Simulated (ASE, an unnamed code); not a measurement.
**What do other settings change for antifluorite-type Na2S, size series (48 atoms)?**

The cell holds 48 atoms: 16 S and 32 Na. Cell: a = 13.080 Å, b = 13.080 Å, c = 6.540 Å, α = 90.0°, β = 90.0°, γ = 90.0°. It derives from Na2S (antifluorite-type), repeated 2×2×1. Antifluorite-type Na2S (a = 6.54 Å), 2 x 2 x 1 conventional cells; every coordinate displaced by a Gaussian of 0.03 Å.

Geometry: as built.

Reference run: Kohn-Sham DFT, PBE, PAW (set soft_2), plane waves (unnamed code), cutoff 420 eV, k-mesh 1×1×2, fixed occupations.

```
r.m.s. force component                           : 0.1076 eV/Å
pressure                                         : 0.4397 GPa
gap (highest filled to lowest empty level) : 2.457 eV
SCF cycles                                       : 7
time                                             : 2.6 min on 4 threads of Intel Xeon Platinum 8259CL at 2.50GHz (Skylake/Cascade Lake), shared host
```

**Question.** The same geometry is run again with each of these changes. How far do the results move, and how long does each run take?
- own harder PAW set (700 eV)
- Γ point alone
- support functions medium
- functional r2SCAN (500 eV)
- support functions low
- accuracy high
- k-mesh 2×2×3
- r2SCAN+rVV10 (500 eV)
- accuracy = "low" and scf.convergence.dr2_threshold = 1e-05

Differences are against the plane-wave reference (Kohn-Sham DFT, PBE, PAW (set soft_2), plane waves), whose r.m.s. force component is 0.108 eV/Å. Energies are set beside the reference only for runs with its functional, potentials and electron count. Times are for 4 threads of Intel Xeon Platinum 8259CL at 2.50GHz (Skylake/Cascade Lake), shared host. The reference's time includes Bader charges, the DOS, ELF and grids, which some other runs skip.

```
                                                       run  Δ force, r.m.s. (meV/Å)  share of r.m.s. force (%)  Δ energy (meV/atom)  Δ pressure (GPa)  Δ gap (eV)  cycles     time  host memory (GiB)
                                                 reference                        -                          -                    -                 -           -       7  2.6 min                2.5
                               own harder PAW set (700 eV)                    0.074                     0.0686                    -            0.0181      4.0e-4       9     40 s                5.9
                                             Γ point alone                     2.43                       2.26                 10.9            0.0893      0.0128       7      8 s                1.1
                                  support functions medium                    0.383                      0.356               -0.696            0.0077           0      10     77 s                1.6
                                functional r2SCAN (500 eV)                     4.17                       3.88                    -            -0.762       0.550       7     41 s                4.3
                                     support functions low                    0.383                      0.356               -0.696            0.0077           0      10     77 s                1.6
                                             accuracy high                    0.002                     0.0015                    0                 0           0       9     19 s                2.5
                                              k-mesh 2×2×3                    0.227                      0.211                -1.65           -0.0049      0.0025       7     71 s                5.1
                                     r2SCAN+rVV10 (500 eV)                     4.05                       3.77                    -             -1.14       0.475       7  1.9 min                5.2
accuracy = "low" and scf.convergence.dr2_threshold = 1e-05                    0.023                     0.0215                    0           -1.0e-4      1.0e-4       6     13 s                2.5
```

Among the changes of functional, dispersion, potentials or spin set against this reference, functional r2SCAN (500 eV) moves the forces most, by 4.2 meV/Å r.m.s. (3.9 %). Among numerical settings the force difference runs from 0.002 meV/Å (accuracy high) to 2.4 meV/Å (Γ point alone). Differences between support functions and plane waves include what basis error the plane-wave run still has. 

[Logs are printed without paths, hosts, clocks, repeated set-up lines and the standing remarks that a program may print on its own settings, such as how far it seeks lower states.]

[Hosts, paths, dates, database ids (printed as entryN), source tags and the programs' standing remarks are cut or masked in the printed files.]
